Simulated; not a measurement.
# Simulated STM of Pd(111)-(√3×√3)R30°-P, fcc site, part 2 of 4

Aim: Tersoff-Hamann images and vacuum spectra of Pd(111)-(√3×√3)R30°-P, fcc site.

Plane-wave DFT, PBE-D3(BJ), built-in PAW (the session's first sound run).

So far, work function, upper face (eV): step 2 (relaxation) 5.00.

## (3) Band densities for the images

This step: plane-wave DFT, PBE-D3(BJ), built-in PAW; Tersoff-Hamann images.

In the Tersoff-Hamann model the current follows the density of the states between the Fermi level and the bias, at the tip's place. That density is a faint tail, so the mesh is dense, empty bands are added and converged tightly, and narrow windows give the spectrum.

The input, input.yaml:

```yaml
crystal:
  lattice:
    - [4.7642575497, 0.0, 0.0]
    - [2.3821287749, 4.1259680682, 0.0]
    - [0.0, 0.0, 25.6797505889]
  atoms:
    - { symbol: Pd, position: [1.7e-09, 0.0, 0.3310000995] }
    - { symbol: Pd, position: [0.3333333333, 0.3333333317, 0.3310000995] }
    - { symbol: Pd, position: [0.666666665, 0.6666666683, 0.3310000995] }
    - { symbol: Pd, position: [0.0, 0.6666666667, 0.4184578238] }
    - { symbol: Pd, position: [0.3333333333, 0.0, 0.4184578238] }
    - { symbol: Pd, position: [0.6666666667, 0.3333333333, 0.4184578238] }
    - { symbol: Pd, position: [0.0001650398, 0.3331682936, 0.5065553049] }
    - { symbol: Pd, position: [0.3333333333, 0.6668317064, 0.5065553049] }
    - { symbol: Pd, position: [0.6665016269, 0.0, 0.5065553049] }
    - { symbol: Pd, position: [-0.0053907679, 0.0, 0.5966835035] }
    - { symbol: Pd, position: [0.3333333333, 0.3387241012, 0.5966835035] }
    - { symbol: Pd, position: [0.6720574345, 0.6612758988, 0.5966835035] }
    - { symbol: P, position: [0.3333333333, 1.0, 0.6559827485] }
kpoints:
  mp_grid: { grid: [18, 18, 1] }
hamiltonian:
  xc: pbe
  dispersion: d3bj
scf:
  occupations: { method: fermi_dirac, width: 0.05 }
  convergence: { dr2_threshold: 1.0e-09 }
  n_extra_bands: 26
efield:
  axis: 3
  dipole_correction: true
  ramp_position: 0.97
  ramp_width: 0.06
output:
  band_densities:
    - { e_range: [-0.3, 0] }
    - { e_range: [-1.0, 0] }
    - { e_range: [-2.0, 0] }
    - { e_range: [0, 0.3] }
    - { e_range: [0, 1.0] }
    - { e_range: [0, 2.0] }
    - { e_range: [-2.0, -1.8] }
    - { e_range: [-1.8, -1.6] }
    - { e_range: [-1.6, -1.4] }
    - { e_range: [-1.4, -1.2] }
    - { e_range: [-1.2, -1.0] }
    - { e_range: [-1.0, -0.8] }
    - { e_range: [-0.8, -0.6] }
    - { e_range: [-0.6, -0.4] }
    - { e_range: [-0.4, -0.2] }
    - { e_range: [-0.2, 0.0] }
    - { e_range: [0.0, 0.2] }
    - { e_range: [0.2, 0.4] }
    - { e_range: [0.4, 0.6] }
    - { e_range: [0.6, 0.8] }
    - { e_range: [0.8, 1.0] }
    - { e_range: [1.0, 1.2] }
    - { e_range: [1.2, 1.4] }
    - { e_range: [1.4, 1.6] }
    - { e_range: [1.6, 1.8] }
    - { e_range: [1.8, 2.0] }
  band_residual_tolerance: 0.0001
  dos: { projected: true, e_range: [-5, 4] }
  write_potential: true
  write_density: true
  volumetric_format: npy
```

Launch:

```
> dft run input.yaml --threads 4 --pin off --max-ram 12288MiB --backend cpu --events-out ev --progress --plain --runs-dir out
```

Numbers of over 12 decimals in the logs are rounded to 6 here.

Output:

```text
[...]
Crystal: 13 atoms, lattice volume = 504.791 Å³
Basis set: ecut = 420 eV, 9811 PW (Γ)
Bands: 137, of which v1, the nominal top of the filled ones, is band 111 counted from 1 (110 counted from 0)
Symmetry: 6 space group operations
[...]
k-points: 37 of 324 (time reversal used)
[...]
SCF iter   1: F=—  HF=-84434.853927 eV  |F-HF|=—  |Δ(HF+E_count)|=         —  Δρ=1.05e-2  dr2=5.06e0  ethr=1.77e-3  p=0.032 e·Å  D=1.15e-2 V/Å  ΔV_dip=-0.30 eV  dr2_dipole=9.29e-1  V_vac-E_F(+/−)=4.70/4.99 eV  ⟨swp⟩=8.5  Hψ=23826  notcnv=0  defer=319
[...]
SCF iter  15: F=-84434.715044 eV  HF=-84434.715044 eV  |F-HF|=3.35e-10  |Δ(HF+E_count)|=   1.43e-9  Δρ=1.60e-7  dr2=2.32e-10  ethr=1.00e-12  p=0.025 e·Å  D=8.87e-3 V/Å  ΔV_dip=-0.23 eV  dr2_dipole=1.04e-11  V_vac-E_F(+/−)=5.01/5.24 eV  ⟨swp⟩=22.1  Hψ=25134  notcnv=0
SCF 1 converged in 15 iterations: F = -84434.715044 eV  dr2 = 2.32e-10
[...]
SCF converged after 15 iterations
Free energy (F): -84434.715044 eV
[...]
Internal energy: -84434.537117 eV  (E = F + TS)
E sigma→0 (E₀):  -84434.626081 eV
Entropy (-TS):   -0.177927 eV (-13.687 meV/atom)
Fermi energy:    4.094419 eV
Dipole field:    D = 0.008871 V/Å  (p = 0.024747 e·Å, saw-weighted, corrected)
Work function:   Φ+ = 5.0107 eV   Φ− = 5.2385 eV
[...]
--- Band table (eV; the first three rows and the last of 37) ---
  k-point 0: bands = [... 107 lower, 3.7497, 3.8631, 3.8701, 3.9613, 3.9613, 4.5220, 5.2362, 5.2362, ... 22 higher]
  k-point 1: bands = [... 107 lower, 3.7658, 3.8825, 3.9044, 3.9196, 3.9639, 4.5642, 5.2095, 5.2409, ... 22 higher]
  k-point 2: bands = [... 107 lower, 3.7752, 3.8281, 3.9615, 3.9707, 4.0309, 4.6283, 5.2504, 5.2616, ... 22 higher]
  k-point 36: bands = [... 107 lower, 3.6627, 3.6893, 3.7095, 3.7161, 3.7161, 4.0260, 4.0260, 4.0420, ... 22 higher]
--- Band densities, each state counted as filled ---
  window                                       electrons  max residual (eV)  cut levels
  e_range: [-0.3, 0]                            9.061728             3.7e-6           0
  e_range: [-1, 0]                             24.043210             3.7e-6           0
  e_range: [-2, 0]                             48.043210             3.7e-6           0
  e_range: [0, 0.3]                             3.777778             1.1e-5           0
  e_range: [0, 1]                               7.197531             4.8e-5           0
  e_range: [0, 2]                              11.617284             4.8e-5           0
  e_range: [-2, -1.8]                           4.641975             2.4e-6           0
  e_range: [-1.8, -1.6]                         5.024691             2.5e-6           0
  e_range: [-1.6, -1.4]                         3.759259             2.3e-6           0
  e_range: [-1.4, -1.2]                         5.530864             2.1e-6           0
  e_range: [-1.2, -1]                           5.043210             2.0e-6           0
  e_range: [-1, -0.8]                           4.283951             2.0e-6           0
  e_range: [-0.8, -0.6]                         4.302469             2.1e-6           0
  e_range: [-0.6, -0.4]                         4.388889             2.0e-6           0
  e_range: [-0.4, -0.2]                         5.129630             2.4e-6           0
  e_range: [-0.2, 0]                            5.938272             3.7e-6           0
  e_range: [0, 0.2]                             3.333333             1.1e-5           0
  e_range: [0.2, 0.4]                           0.870370             1.2e-5           0
  e_range: [0.4, 0.6]                           1.364198             4.0e-5           0
  e_range: [0.6, 0.8]                           1.185185             4.8e-5           0
  e_range: [0.8, 1]                             0.444444             7.2e-6           0
  e_range: [1, 1.2]                             1.549383             3.0e-5           0
  e_range: [1.2, 1.4]                           0.944444             2.6e-5           0
  e_range: [1.4, 1.6]                           0.925926             1.2e-5           0
  e_range: [1.6, 1.8]                           0.444444             1.1e-5           0
  e_range: [1.8, 2]                             0.555556             1.1e-5           0
```

Run time: 1.7 min. Hardware: 4 threads of Intel Xeon Platinum 8259CL at 2.50GHz (Skylake/Cascade Lake), shared host; peak memory 3.4 GiB.

Numbers from this step:

```
energy at zero smearing        : -84434.6261 eV
work function, upper face      : 5.011 eV
work function, lower face      : 5.238 eV
dipole along the normal        : 0.02475 e·Å
decay constant at -0.3 V       : 1.284 Å⁻¹
decay constant at -1 V         : 1.328 Å⁻¹
decay constant at -2 V         : 1.367 Å⁻¹
decay constant at +0.3 V       : 1.344 Å⁻¹
decay constant at +1 V         : 1.203 Å⁻¹
decay constant at +2 V         : 1.066 Å⁻¹
step between the vacuum levels : -0.2278 eV
```

Tip height over the top atom over a1 and a2. Constant current at the density 2.151e-06 e/Å^3, sample bias +0.3 V.

Values in Å, 16 rows by 16 columns:
```
3.45 3.52 3.59 3.65 3.69 3.72 3.72 3.71 3.68 3.63 3.57 3.50 3.42 3.37 3.36 3.39
3.40 3.47 3.54 3.60 3.65 3.69 3.70 3.70 3.68 3.64 3.58 3.51 3.44 3.38 3.35 3.35
3.35 3.41 3.48 3.54 3.60 3.64 3.66 3.67 3.65 3.63 3.58 3.52 3.45 3.39 3.34 3.33
3.31 3.35 3.41 3.47 3.53 3.57 3.60 3.62 3.62 3.60 3.56 3.51 3.45 3.39 3.34 3.31
3.30 3.31 3.35 3.40 3.46 3.50 3.54 3.56 3.56 3.55 3.53 3.49 3.44 3.38 3.34 3.31
3.30 3.30 3.32 3.35 3.39 3.43 3.46 3.48 3.50 3.49 3.48 3.45 3.42 3.38 3.34 3.31
3.33 3.32 3.33 3.34 3.36 3.38 3.40 3.42 3.43 3.43 3.42 3.41 3.39 3.37 3.35 3.33
3.37 3.37 3.37 3.37 3.36 3.36 3.36 3.36 3.37 3.37 3.37 3.37 3.36 3.36 3.36 3.36
3.42 3.43 3.43 3.42 3.41 3.39 3.37 3.35 3.33 3.33 3.32 3.33 3.34 3.36 3.38 3.40
3.46 3.48 3.50 3.49 3.48 3.45 3.42 3.38 3.34 3.31 3.30 3.30 3.32 3.35 3.39 3.43
3.50 3.54 3.56 3.56 3.55 3.53 3.49 3.44 3.38 3.34 3.31 3.30 3.31 3.35 3.40 3.46
3.53 3.57 3.60 3.62 3.62 3.60 3.56 3.51 3.45 3.39 3.34 3.31 3.31 3.35 3.41 3.47
3.54 3.60 3.64 3.66 3.67 3.65 3.63 3.58 3.52 3.45 3.39 3.34 3.33 3.35 3.41 3.48
3.54 3.60 3.65 3.69 3.70 3.70 3.68 3.64 3.58 3.51 3.44 3.38 3.35 3.35 3.40 3.47
3.52 3.59 3.65 3.69 3.72 3.72 3.71 3.68 3.63 3.57 3.50 3.42 3.37 3.36 3.39 3.45
3.49 3.56 3.63 3.68 3.71 3.73 3.73 3.71 3.66 3.61 3.54 3.46 3.40 3.36 3.37 3.42
```
Columns: a1 from 0 to 0.938; rows upwards: a2 from 0 to 0.938.

Tip height over the top atom over a1 and a2. Constant current at the density 9.459e-05 e/Å^3, sample bias +2 V.

Values in Å, 16 rows by 16 columns:
```
3.44 3.53 3.61 3.68 3.73 3.76 3.76 3.75 3.71 3.66 3.59 3.50 3.40 3.33 3.31 3.35
3.37 3.46 3.55 3.63 3.68 3.72 3.74 3.74 3.71 3.67 3.60 3.52 3.43 3.34 3.29 3.30
3.30 3.38 3.47 3.55 3.62 3.67 3.69 3.70 3.69 3.65 3.60 3.53 3.44 3.35 3.28 3.26
3.24 3.30 3.38 3.46 3.54 3.59 3.63 3.65 3.64 3.62 3.58 3.52 3.44 3.35 3.28 3.23
3.21 3.24 3.30 3.37 3.44 3.50 3.55 3.57 3.58 3.57 3.54 3.49 3.42 3.35 3.28 3.23
3.22 3.22 3.25 3.30 3.36 3.41 3.45 3.48 3.50 3.50 3.48 3.44 3.40 3.34 3.29 3.24
3.26 3.26 3.26 3.28 3.31 3.34 3.37 3.39 3.41 3.41 3.40 3.39 3.36 3.33 3.30 3.27
3.32 3.33 3.33 3.32 3.32 3.32 3.32 3.32 3.32 3.33 3.33 3.32 3.32 3.32 3.32 3.32
3.39 3.41 3.41 3.40 3.39 3.36 3.33 3.30 3.27 3.26 3.26 3.26 3.28 3.31 3.34 3.37
3.45 3.48 3.50 3.50 3.48 3.44 3.40 3.34 3.29 3.24 3.22 3.22 3.25 3.30 3.36 3.41
3.50 3.55 3.57 3.58 3.57 3.54 3.49 3.42 3.35 3.28 3.23 3.21 3.24 3.30 3.37 3.44
3.54 3.59 3.63 3.65 3.64 3.62 3.58 3.52 3.44 3.35 3.28 3.23 3.24 3.30 3.38 3.46
3.55 3.62 3.67 3.69 3.70 3.69 3.65 3.60 3.53 3.44 3.35 3.28 3.26 3.30 3.38 3.47
3.55 3.63 3.68 3.72 3.74 3.74 3.71 3.67 3.60 3.52 3.43 3.34 3.29 3.30 3.37 3.46
3.53 3.61 3.68 3.73 3.76 3.76 3.75 3.71 3.66 3.59 3.50 3.40 3.33 3.31 3.35 3.44
3.49 3.58 3.66 3.71 3.75 3.77 3.77 3.74 3.70 3.63 3.55 3.46 3.37 3.32 3.33 3.40
```
Columns: a1 from 0 to 0.938; rows upwards: a2 from 0 to 0.938.

Tip height over the top atom over a1 and a2. Constant current at the density 5.282e-06 e/Å^3, sample bias -0.3 V.

Ten even steps from '_' (3.11 Å) to '@' (3.83 Å):
```
--++##%%@@@@@@@@@@%%**++--....::
::==**##%%@@@@@@%%%%##++--::....
..--==**##%%%%%%%%##**++==::..__
__..--==++**########**++==::..__
____..::==++********++==--::..__
______..::--====++++====--::..__
______....::::----------::....__
..::::............::::..........
----------::....________....::::
====++++====--::..________..::--
++********++==--::..______..::==
++**########**++==::..____..--==
**##%%%%%%%%##**++==::..__..--==
**##%%@@@@@@%%%%##++--::....::==
++##%%@@@@@@@@@@%%**++--....::--
==**%%@@@@@@@@@@%%##**==::....--
```
Columns: a1 from 0 to 0.938; rows upwards: a2 from 0 to 0.938.

Tip height over the top atom over a1 and a2. Constant current at the density 1.385e-05 e/Å^3, sample bias -1 V.

Values in Å, 16 rows by 16 columns:
```
3.39 3.52 3.63 3.72 3.78 3.81 3.82 3.81 3.76 3.69 3.60 3.48 3.35 3.24 3.21 3.27
3.30 3.43 3.55 3.65 3.72 3.77 3.79 3.79 3.76 3.70 3.62 3.51 3.39 3.27 3.19 3.21
3.21 3.32 3.44 3.56 3.64 3.70 3.74 3.75 3.73 3.68 3.62 3.52 3.40 3.28 3.18 3.15
3.13 3.21 3.33 3.44 3.53 3.61 3.65 3.68 3.67 3.64 3.58 3.50 3.40 3.29 3.18 3.12
3.09 3.13 3.21 3.31 3.41 3.49 3.55 3.58 3.59 3.57 3.53 3.46 3.38 3.28 3.18 3.11
3.10 3.10 3.14 3.21 3.28 3.36 3.42 3.46 3.48 3.48 3.45 3.40 3.33 3.26 3.18 3.13
3.15 3.15 3.16 3.17 3.21 3.25 3.30 3.33 3.36 3.37 3.35 3.32 3.28 3.23 3.19 3.17
3.24 3.25 3.25 3.24 3.22 3.22 3.22 3.23 3.24 3.25 3.25 3.24 3.22 3.22 3.22 3.23
3.33 3.36 3.37 3.35 3.32 3.28 3.23 3.19 3.17 3.15 3.15 3.16 3.17 3.21 3.25 3.30
3.42 3.46 3.48 3.48 3.45 3.40 3.33 3.26 3.18 3.13 3.10 3.10 3.14 3.21 3.28 3.36
3.49 3.55 3.58 3.59 3.57 3.53 3.46 3.38 3.28 3.18 3.11 3.09 3.13 3.21 3.31 3.41
3.53 3.61 3.65 3.68 3.67 3.64 3.58 3.50 3.40 3.29 3.18 3.12 3.13 3.21 3.33 3.44
3.56 3.64 3.70 3.74 3.75 3.73 3.68 3.62 3.52 3.40 3.28 3.18 3.15 3.21 3.32 3.44
3.55 3.65 3.72 3.77 3.79 3.79 3.76 3.70 3.62 3.51 3.39 3.27 3.19 3.21 3.30 3.43
3.52 3.63 3.72 3.78 3.81 3.82 3.81 3.76 3.69 3.60 3.48 3.35 3.24 3.21 3.27 3.39
3.47 3.59 3.69 3.76 3.81 3.83 3.83 3.80 3.74 3.66 3.55 3.42 3.30 3.22 3.24 3.34
```
Columns: a1 from 0 to 0.938; rows upwards: a2 from 0 to 0.938.

Density over a1 and a2. Constant height 3.5 Å over the top atom, sample bias +2 V.

Values in units of 1e-4 e/Å³, 16 rows by 16 columns:
```
0.8 1.0 1.2 1.4 1.6 1.8 1.8 1.7 1.6 1.4 1.1 0.9 0.8 0.7 0.7 0.7
0.7 0.9 1.1 1.3 1.5 1.6 1.7 1.7 1.6 1.4 1.2 1.0 0.8 0.7 0.6 0.7
0.7 0.7 0.9 1.1 1.2 1.4 1.5 1.5 1.5 1.3 1.2 1.0 0.8 0.7 0.6 0.6
0.6 0.7 0.7 0.9 1.0 1.2 1.3 1.3 1.3 1.2 1.1 1.0 0.8 0.7 0.6 0.6
0.6 0.6 0.7 0.7 0.8 1.0 1.0 1.1 1.1 1.1 1.0 0.9 0.8 0.7 0.6 0.6
0.6 0.6 0.6 0.7 0.7 0.8 0.9 0.9 0.9 0.9 0.9 0.8 0.8 0.7 0.6 0.6
0.6 0.6 0.6 0.6 0.7 0.7 0.7 0.8 0.8 0.8 0.8 0.8 0.7 0.7 0.6 0.6
0.7 0.7 0.7 0.7 0.7 0.7 0.7 0.7 0.7 0.7 0.7 0.7 0.7 0.7 0.7 0.7
0.8 0.8 0.8 0.8 0.8 0.7 0.7 0.6 0.6 0.6 0.6 0.6 0.6 0.7 0.7 0.7
0.9 0.9 0.9 0.9 0.9 0.8 0.8 0.7 0.6 0.6 0.6 0.6 0.6 0.7 0.7 0.8
1.0 1.0 1.1 1.1 1.1 1.0 0.9 0.8 0.7 0.6 0.6 0.6 0.6 0.7 0.7 0.8
1.0 1.2 1.3 1.3 1.3 1.2 1.1 1.0 0.8 0.7 0.6 0.6 0.6 0.7 0.7 0.9
1.1 1.2 1.4 1.5 1.5 1.5 1.3 1.2 1.0 0.8 0.7 0.6 0.6 0.7 0.7 0.9
1.1 1.3 1.5 1.6 1.7 1.7 1.6 1.4 1.2 1.0 0.8 0.7 0.6 0.7 0.7 0.9
1.0 1.2 1.4 1.6 1.8 1.8 1.7 1.6 1.4 1.1 0.9 0.8 0.7 0.7 0.7 0.8
0.9 1.1 1.4 1.6 1.7 1.8 1.8 1.7 1.5 1.3 1.1 0.9 0.7 0.7 0.7 0.8
```
Columns: a1 from 0 to 0.938; rows upwards: a2 from 0 to 0.938.

Table of local density of states 4 A over the top atom by energy, zero at the Fermi level; values in e/(Å³ eV):

```
energy (eV)  mean over the cell  over P (atom 13)  over Pd (atom 10)
      -1.90              3.3e-6            7.9e-6             3.1e-6
      -1.70              3.2e-6            8.3e-6             3.0e-6
      -1.50              1.5e-6            3.8e-6             1.4e-6
      -1.30              2.6e-6            5.4e-6             2.5e-6
      -1.10              1.7e-6            3.9e-6             1.7e-6
      -0.90              2.6e-6            6.4e-6             2.4e-6
      -0.70              3.8e-6            9.2e-6             3.6e-6
      -0.50              3.5e-6            8.3e-6             3.3e-6
      -0.30              3.4e-6            7.2e-6             3.3e-6
      -0.10              5.0e-6            1.1e-5             4.8e-6
       0.10              2.4e-6            4.4e-6             2.4e-6
       0.30              2.0e-6            2.9e-6             2.0e-6
       0.50              1.8e-5            3.9e-5             1.8e-5
       0.70              1.4e-5            1.8e-5             1.4e-5
       0.90              2.1e-6            3.1e-6             2.2e-6
       1.10              1.3e-5            2.1e-5             1.3e-5
       1.30              4.3e-5            6.6e-5             4.2e-5
       1.50              3.9e-5            7.0e-5             3.8e-5
       1.70              1.4e-5            2.2e-5             1.3e-5
       1.90              1.5e-5            2.5e-5             1.5e-5
```

States from -1 to 0 eV. Planar mean of the window's density against height over the top atom:

```
height over the top atom (Å)  planar mean of the window's density (e/Å³)
                        1.50                                     0.00257
                        1.75                                     0.00138
                        2.00                                      7.2e-4
                        2.25                                      3.8e-4
                        2.50                                      2.0e-4
                        2.75                                      1.0e-4
                        3.00                                      5.2e-5
                        3.25                                      2.7e-5
                        3.50                                      1.4e-5
                        3.75                                      7.1e-6
                        4.00                                      3.7e-6
                        4.25                                      1.9e-6
                        4.50                                      9.7e-7
                        4.75                                      5.0e-7
                        5.00                                      2.6e-7
                        5.25                                      1.4e-7
                        5.50                                      7.0e-8
                        5.75                                      3.7e-8
                        6.00                                      1.9e-8
                        6.25                                      1.0e-8
                        6.50                                      5.3e-9
                        6.75                                      2.8e-9
                        7.00                                      1.5e-9
```

Projected DOS per atom over height of the atomic layer and energy from the Fermi level. Layers: Pd3 Pd3 Pd3 Pd3 P from below.

Ten even steps from '0' (0.02 states/eV) to '9' (2.75 states/eV), each cell a mean:
```
00000
00000
00000
00000
00001
00000
00014
00003
00014
56412
99731
75632
95852
74661
85572
98771
78771
44672
55651
58462
48761
15564
```
Columns: height of the atomic layer (Å) from 8.5 to 16.8 (not evenly spaced); rows upwards: energy from the Fermi level (eV) from -4.97 to 3.92.

Band density in the ca plane at fractional y = 0.000, with atoms of Pd and P within 0.2 Å of it.

Values in Å⁻³, 7 rows by 16 columns, each cell a mean:
```
0.34 0.10 0.00 0.00 0.01 0.02 0.01 0.12 0.02 0.00 0.00 0.00 0.00 0.00 0.00 0.00
0.03 0.01 0.00 0.00 0.13 0.24 0.02 0.02 0.01 0.00 0.00 0.00 0.00 0.00 0.00 0.00
0.00 0.00 0.01 0.01 0.20 0.34 0.02 0.00 0.00 0.00 0.00 0.00 0.00 0.00 0.00 0.00
0.01 0.01 0.11 0.15 0.04 0.06 0.01 0.00 0.01 0.02 0.00 0.00 0.00 0.00 0.00 0.00
0.00 0.01 0.39 0.28 0.00 0.00 0.00 0.00 0.01 0.02 0.01 0.00 0.00 0.00 0.00 0.00
0.08 0.02 0.20 0.08 0.00 0.00 0.00 0.03 0.01 0.02 0.00 0.00 0.00 0.00 0.00 0.00
0.45 0.15 0.01 0.00 0.00 0.00 0.02 0.14 0.02 0.00 0.00 0.00 0.00 0.00 0.00 0.00
```
Columns run along c (16.0 Å, from fractional 0.31 to 0.94 of the cell), rows up along a (4.8 Å). Atoms in or near the plane, at fractional coordinates: Pd at (0.33, 0.00), Pd at (0.42, 0.33), Pd at (0.51, 0.67), Pd at (0.60, 0.99), P at (0.66, 0.33).

Band density in the ca plane at fractional y = 0.000, with atoms of Pd and P within 0.2 Å of it.

Ten steps, logarithmic in the rise over the least value, from '0' (0.0 Å⁻³) to '9' (1.5 Å⁻³), each cell a mean:
```
89984101110011211135875311000000000000000000
67763011110134542114664210000000000000000000
34431011111367874212432110000000000000000000
11110011101479986311111100000000000000000000
11110011101479986310000111000000000000000000
21110133321368874211101111110000000000000000
22111367763135542100111222321000000000000000
11112589984112211000011212432000000000000000
11112589985101100000012202432100000000000000
23212489974101110011222223331000000000000000
56542356653111110024542222221000000000000000
88874123321011110146753221110000000000000000
99985101100001110257865311000000000000000000
```
Columns run along c (16.0 Å, from fractional 0.31 to 0.94 of the cell), rows up along a (4.8 Å). Atoms in or near the plane, at fractional coordinates: Pd at (0.33, 0.00), Pd at (0.42, 0.33), Pd at (0.51, 0.67), Pd at (0.60, 0.99), P at (0.66, 0.33).

Band density in the ca plane at fractional y = 0.000, with atoms of Pd and P within 0.2 Å of it.

Values in Å⁻³, 7 rows by 16 columns, each cell a mean:
```
1.6 0.5 0.0 0.0 0.1 0.1 0.1 1.0 0.3 0.0 0.0 0.0 0.0 0.0 0.0 0.0
0.2 0.1 0.0 0.0 0.7 1.1 0.1 0.1 0.1 0.0 0.0 0.0 0.0 0.0 0.0 0.0
0.1 0.0 0.0 0.0 0.9 1.6 0.1 0.0 0.0 0.0 0.0 0.0 0.0 0.0 0.0 0.0
0.1 0.0 0.6 0.4 0.2 0.4 0.0 0.0 0.0 0.1 0.0 0.0 0.0 0.0 0.0 0.0
0.1 0.1 1.4 1.0 0.0 0.0 0.0 0.0 0.0 0.1 0.0 0.0 0.0 0.0 0.0 0.0
0.4 0.1 0.6 0.5 0.0 0.0 0.1 0.2 0.1 0.1 0.0 0.0 0.0 0.0 0.0 0.0
2.1 0.7 0.0 0.0 0.0 0.0 0.3 1.3 0.2 0.0 0.0 0.0 0.0 0.0 0.0 0.0
```
Columns run along c (16.0 Å, from fractional 0.31 to 0.94 of the cell), rows up along a (4.8 Å). Atoms in or near the plane, at fractional coordinates: Pd at (0.33, 0.00), Pd at (0.42, 0.33), Pd at (0.51, 0.67), Pd at (0.60, 0.99), P at (0.66, 0.33).

By hand: a state at energy E under a flat barrier decays with κ = 0.512 √(barrier in eV) Å⁻¹. For the window at +0.3 V the mean barrier is 5.01 − (+0.15) = 4.86 eV, so κ = 1.13 Å⁻¹ for states at the zone centre; the fit gives 1.34 Å⁻¹. It is larger, as for states with momentum along the surface, which decay faster.

Over the biases and setpoints the corrugation runs from 0.44 to 0.75 Å.

(Part 2 of 4 ends here.)

[Logs are printed without paths, hosts, clocks, repeated set-up lines and the standing remarks that a program may print on its own settings, such as how far it seeks lower states.]

[Hosts, paths, dates, database ids (printed as entryN), source tags and the programs' standing remarks are cut or masked in the printed files.]
